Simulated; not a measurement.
## 1T-SbSBr monolayer: dipole of the cell against applied field, fitted and tested on a withheld row

System: 1T-SbSBr monolayer, 1 Br, 1 Sb and 1 S in the cell. Cell as run: a = 3.933, b = 3.933, c = 21.348 Å, angles 90.0, 90.0, 120.0°, 3 atoms. From the study “1T-SbSBr monolayer in a perpendicular field”.

Method: plane-wave DFT, PBE-D3(BJ), built-in PAW; response to a field along the normal, atoms held. Semilocal functionals give gaps that are too small, and excitons are not included. The field series itself is without spin-orbit coupling.

The table, with one value held back:

```csv
applied field (V/Å),dipole of the cell (e·Å)
-0.3,-0.1057
-0.1,-0.0299
0,0.0079
0.1,?
0.5,0.1970
```

Fit the rows given and predict the dipole of the cell at applied field = 0.1 V/Å.

**Law.** In a weak field the induced dipole is proportional to the field, so the points should lie on a straight line whose intercept is the permanent dipole. In symbols, p = c0 + c1 F, with dipole of the cell in e·Å.

**Fit.** Least squares on 4 rows: the means are 0.025 for F and 0.017325 for the value; the sums about the means are Sxx = 0.3475 and Sxy = 0.131467. So c1 = Sxy/Sxx = 0.378324 and c0 = 0.017325 − c1 × 0.025 = 0.0078669.

| applied field (V/Å) | computed | fit | computed − fit |
| --- | --- | --- | --- |
| -0.3 | -0.1057 | -0.10563 | -0.00007 |
| -0.1 | -0.0299 | -0.02997 | 0.00007 |
| 0 | 0.0079 | 0.00787 | 0.00003 |
| 0.5 | 0.1970 | 0.19703 | -0.00003 |

The slope, 0.378 e Å²/V, is the response of the cell; times 14.40 eV Å it is a polarisability volume α of 5.45 Å³. Over the cell's area of 13.39 Å², 4πα/A = 5.11 Å, which in a slab model is d (1 − 1/ε).

**Prediction.** At applied field = 0.1 V/Å the law predicts 0.04570 e·Å. The computed value is 0.0457 e·Å, within one unit of its last digit of the prediction. The row lies between fitted rows, so this is an interpolation. The miss is of the size of the rounding of the printed values.

Measured cost of this study's runs, whether or not they are used above (PBE-D3(BJ), SbSBr, 3 atoms, k-mesh 12×12×1, cutoff 420 eV), all on 4 threads of Arm Neoverse V1, shared host:

| run | runs | wall time |
| --- | --- | --- |
| SCF, bands and DOS | 2 | 10 to 11 s each |
| SCF and bands | 3 | 5.9 to 6.5 s each |

[Logs are printed without paths, hosts, clocks, repeated set-up lines and the standing remarks that a program may print on its own settings, such as how far it seeks lower states.]

[Hosts, paths, dates, database ids (printed as entryN), source tags and the programs' standing remarks are cut or masked in the printed files.]

[Maps of the electrostatic potential energy from the program leave out the sawtooth potential of an applied field or a dipole correction, so their vacuum need not be flat; planar profiles and work functions include it.]
